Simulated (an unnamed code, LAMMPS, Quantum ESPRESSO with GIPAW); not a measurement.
# A simulated 17O 3Q-MAS spectrum of Si14H2O29

The model is an amorphous hydroxylated silica of 45 atoms, Si14H2O29, relaxed by DFT; shifts by GIPAW (PBE, against liquid water), field gradients by PAW. The triple-quantum MAS spectrum is simulated at 18.8 T (108.6 MHz, spin 5/2), sheared, with both axes in ppm so that δ_F1 = δ_iso − (10/17) δ_QIS and the centre of gravity δ_F2 = δ_iso + δ_QIS.

| ridge | atoms | δ_F1 (ppm) | δ_F2 (ppm) |
| --- | --- | --- | --- |
| 1 | 1 | 70.16 | 44.63 |
| 2 | 1 | 63.77 | 40.69 |
| 3 | 1 | 62.41 | 27.45 |
| 4 | 1 | 61.17 | 35.82 |
| 5 | 1 | 60.06 | 24.48 |
| 6 | 1 | 59.47 | 24.19 |
| 7 | 1 | 59.32 | 31.77 |
| 8 | 1 | 59.13 | 28.15 |
| 9 | 1 | 58.95 | 33.75 |
| 10 | 1 | 58.46 | 18.43 |
| 11 | 1 | 58.33 | 26.91 |
| 12 | 1 | 58.30 | 29.26 |
| 13 | 1 | 57.55 | 26.98 |
| 14 | 1 | 57.44 | 32.46 |
| 15 | 1 | 55.99 | 25.67 |
| 16 | 1 | 55.96 | 30.99 |
| 17 | 1 | 55.42 | 26.62 |
| 18 | 1 | 53.97 | 18.73 |
| 19 | 1 | 53.20 | 27.07 |
| 20 | 1 | 52.08 | 24.07 |
| 21 | 1 | 51.86 | 24.79 |
| 22 | 1 | 50.83 | 15.26 |
| 23 | 1 | 50.44 | -0.81 |
| 24 | 1 | 50.21 | 11.42 |
| 25 | 1 | 48.06 | 7.53 |
| 26 | 1 | 44.90 | -8.34 |
| 27 | 1 | 44.37 | 6.60 |
| 28 | 1 | 43.80 | 2.16 |
| 29 | 1 | 39.34 | -1.62 |

**Question.** Find δ_iso and P_Q for each ridge.

δ_iso = (17 δ_F1 + 10 δ_F2) / 27 and δ_QIS = (17/27)(δ_F2 − δ_F1) = −6000 (P_Q/ν0)² ppm, with P_Q = |C_Q| (1 + η²/3)^½.

| ridge | δ_iso (ppm) | P_Q (MHz) | surroundings in the model | mean bond (Å) | bridge angle (°) |
| --- | --- | --- | --- | --- | --- |
| 1 | 60.7 | 5.62 | bridging Si-O-Si | 1.642 | 129 |
| 2 | 55.2 | 5.34 | bridging Si-O-Si | 1.635 | 123 |
| 3 | 49.5 | 6.57 | bridging Si-O-Si | 1.654 | 146 |
| 4 | 51.8 | 5.60 | bridging Si-O-Si | 1.640 | 127 |
| 5 | 46.9 | 6.63 | bridging Si-O-Si | 1.621 | 148 |
| 6 | 46.4 | 6.60 | bridging Si-O-Si | 1.616 | 167 |
| 7 | 49.1 | 5.84 | bridging Si-O-Si | 1.626 | 125 |
| 8 | 47.7 | 6.19 | bridging Si-O-Si | 1.625 | 145 |
| 9 | 49.6 | 5.58 | bridging Si-O-Si | 1.640 | 125 |
| 10 | 43.6 | 7.04 | bridging Si-O-Si | 1.616 | 176 |
| 11 | 46.7 | 6.23 | bridging Si-O-Si | 1.631 | 139 |
| 12 | 47.5 | 5.99 | bridging Si-O-Si | 1.637 | 142 |
| 13 | 46.2 | 6.15 | bridging Si-O-Si | 1.633 | 128 |
| 14 | 48.2 | 5.56 | bridging Si-O-Si | 1.629 | 129 |
| 15 | 44.8 | 6.12 | bridging Si-O-Si | 1.619 | 143 |
| 16 | 46.7 | 5.56 | bridging Si-O-Si | 1.631 | 125 |
| 17 | 44.8 | 5.97 | bridging Si-O-Si | 1.639 | 130 |
| 18 | 40.9 | 6.60 | bridging Si-O-Si | 1.631 | 154 |
| 19 | 43.5 | 5.68 | bridging Si-O-Si | 1.611 | 143 |
| 20 | 41.7 | 5.89 | bridging Si-O-Si | 1.620 | 138 |
| 21 | 41.8 | 5.79 | bridging Si-O-Si | 1.622 | 140 |
| 22 | 37.7 | 6.63 | bridging Si-O-Si | 1.639 | 143 |
| 23 | 31.5 | 7.96 | Si-OH | 1.620 | - |
| 24 | 35.8 | 6.93 | bridging Si-O-Si | 1.622 | 169 |
| 25 | 33.0 | 7.08 | bridging Si-O-Si | 1.625 | 174 |
| 26 | 25.2 | 8.11 | Si-OH | 1.618 | - |
| 27 | 30.4 | 6.83 | bridging Si-O-Si | 1.619 | 161 |
| 28 | 28.4 | 7.18 | bridging Si-O-Si | 1.632 | 165 |
| 29 | 24.2 | 7.12 | bridging Si-O-Si | 1.622 | 173 |

The last columns come from the model and can't be read from the spectrum alone. Sites with P_Q over about 8 MHz are hard to excite and would be weak in a measured spectrum. By surroundings the 17O shifts are bridging Si-O-Si: 24.2 to 60.7; Si-OH: 25.2 to 31.5 ppm. The shares of structural units belong to this one small cell, cooled at 100 K/ps, and are not those of a real glass. The protons were placed by hand on the quenched network, which was not melted with them. In tests on four oxide crystals this set-up gave field gradients 4 to 9 % above those of a second PAW code at oxygen, and 6 % below at Al in corundum. The response used a single k-point, (¼, ¼, ¼). In tests on three oxide cells of about 25 atoms that left errors of 1 to 3.5 ppm on Si and Al, under 1 ppm on B, Li and H and 5 to 12 ppm on O (r.m.s., against a shifted 2×2×2 mesh); other nuclei were not tested. Spans missed by up to 10 ppm on Si and Al and by tens of ppm on O, so none are given for anions. The reference line of 17O has a scatter of 5.0 ppm.

Measured cost of this study's runs, whether or not they are used above (PBE, Si14H2O29, 45 atoms), on shared hosts:

| program | run | k-mesh | cutoff | hardware | wall time |
| --- | --- | --- | --- | --- | --- |
| unnamed code | SCF and fields at the nuclei | 2×2×2 | 420 eV | 4 threads of Arm Neoverse V1 | 30 s |

Each time is that of one step. Some steps read the files of earlier runs, which need not all be listed here.

[Hosts, paths, dates, database ids (printed as entryN), source tags and the programs' standing remarks are cut or masked in the printed files.]

[Where a shifted k mesh is named, it is that of the shielding runs; field gradients and relaxations by the unnamed code can have run on the unshifted mesh.]

[This study's Quantum ESPRESSO runs used a patched development version (8.0dev).]
